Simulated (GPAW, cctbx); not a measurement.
# Reading charge transfer from structure factors

MnPt3, Pm-3m (no. 221), a = 3.9307 Å, b = 3.9307 Å, c = 3.9307 Å, α = 90.00°, β = 90.00°, γ = 90.00°.

```csv
atom,mult.,x,y,z
Pt1,3,0,1/2,1/2
Mn1,1,0,0,0
```

The structure was built from the Cu3Au structure type, with a starting volume within about 10 % of a database entry's, and then relaxed; it need not be the stable form.

Absolute values of the static structure factors of the conventional cell from DFT (PBE, GPAW) against free spherical atoms, in electrons:

```csv
hkl,d (Å),free atoms,crystal
010,3.931,50.46,50.29
011,2.779,48.23,48.07
111,2.269,212.07,211.57
020,1.965,202.94,202.51
021,1.758,43.47,43.38
121,1.605,42.31,42.19
022,1.390,177.31,177.37
122,1.310,39.54,39.49
030,1.310,39.54,39.47
031,1.243,38.78,38.81
```

**Question.** Which way does charge move, and which reflections show it best?

Project each element's phase sum on the total phase. |F| rises if density moves to atoms that scatter in phase and falls if it moves to atoms that scatter against it; the rule is for low angles, since changes of shape take over beyond. Where all elements are in phase the terms compete, and the compactness of the donor's and the acceptor's density matters too.

| hkl | Pt in phase | Mn in phase | change (e) | (%) |
| --- | --- | --- | --- | --- |
| 010 | +1.0 | -1.0 | -0.17 | -0.3 |
| 011 | +1.0 | -1.0 | -0.16 | -0.3 |
| 111 | +3.0 | +1.0 | -0.50 | -0.2 |
| 020 | +3.0 | +1.0 | -0.43 | -0.2 |
| 021 | +1.0 | -1.0 | -0.09 | -0.2 |
| 121 | +1.0 | -1.0 | -0.12 | -0.3 |
| 022 | +3.0 | +1.0 | +0.06 | 0.0 |
| 122 | +1.0 | -1.0 | -0.05 | -0.1 |

Low-angle reflections that set elements apart and change by more than 0.05 e: 010, 011 and 021. The signs fit a gain of density on Mn and a loss on Pt. The best witness is 010, -0.3 %, where Mn enters with -1.0. The real-space density agrees: Voronoi charges Pt +0.04, Mn -0.11 e. The shortest bond, Pt–Pt, has Δρ = +0.05 e/Å³ at its midpoint, with no localised bond charge. Limits: a ferromagnetic start is the only order tried, and the real ground state may be antiferromagnetic or insulating.

What the underlying runs cost (MnPt3), on shared hosts:

| program | run | level | atoms | k-mesh | cutoff | hardware | wall time |
| --- | --- | --- | --- | --- | --- | --- | --- |
| GPAW | relaxation | PBE, spin-polarised | 4 | 5×5×5 | 570 eV | 4 MPI ranks of Arm Neoverse N1 | 95 s |
| GPAW | SCF and density | PBE, spin-polarised | 4 | 6×6×6 | 450 eV | 4 MPI ranks of Arm Neoverse N1 | 33 s |
| cctbx | structure factors | – | – | – | – | 1 thread of Arm Neoverse N1 | 0.39 s |

Each time is that of one step. Some steps read the files of earlier runs, which need not all be listed here.

[Outputs are excerpts: Python notices, other lines and further rows are left out; steps that failed or that the build refused (PBEsol, TPSS) are not shown.]

[Logs are printed without paths, hosts, clocks, repeated set-up lines and the standing remarks that a program may print on its own settings, such as how far it seeks lower states.]
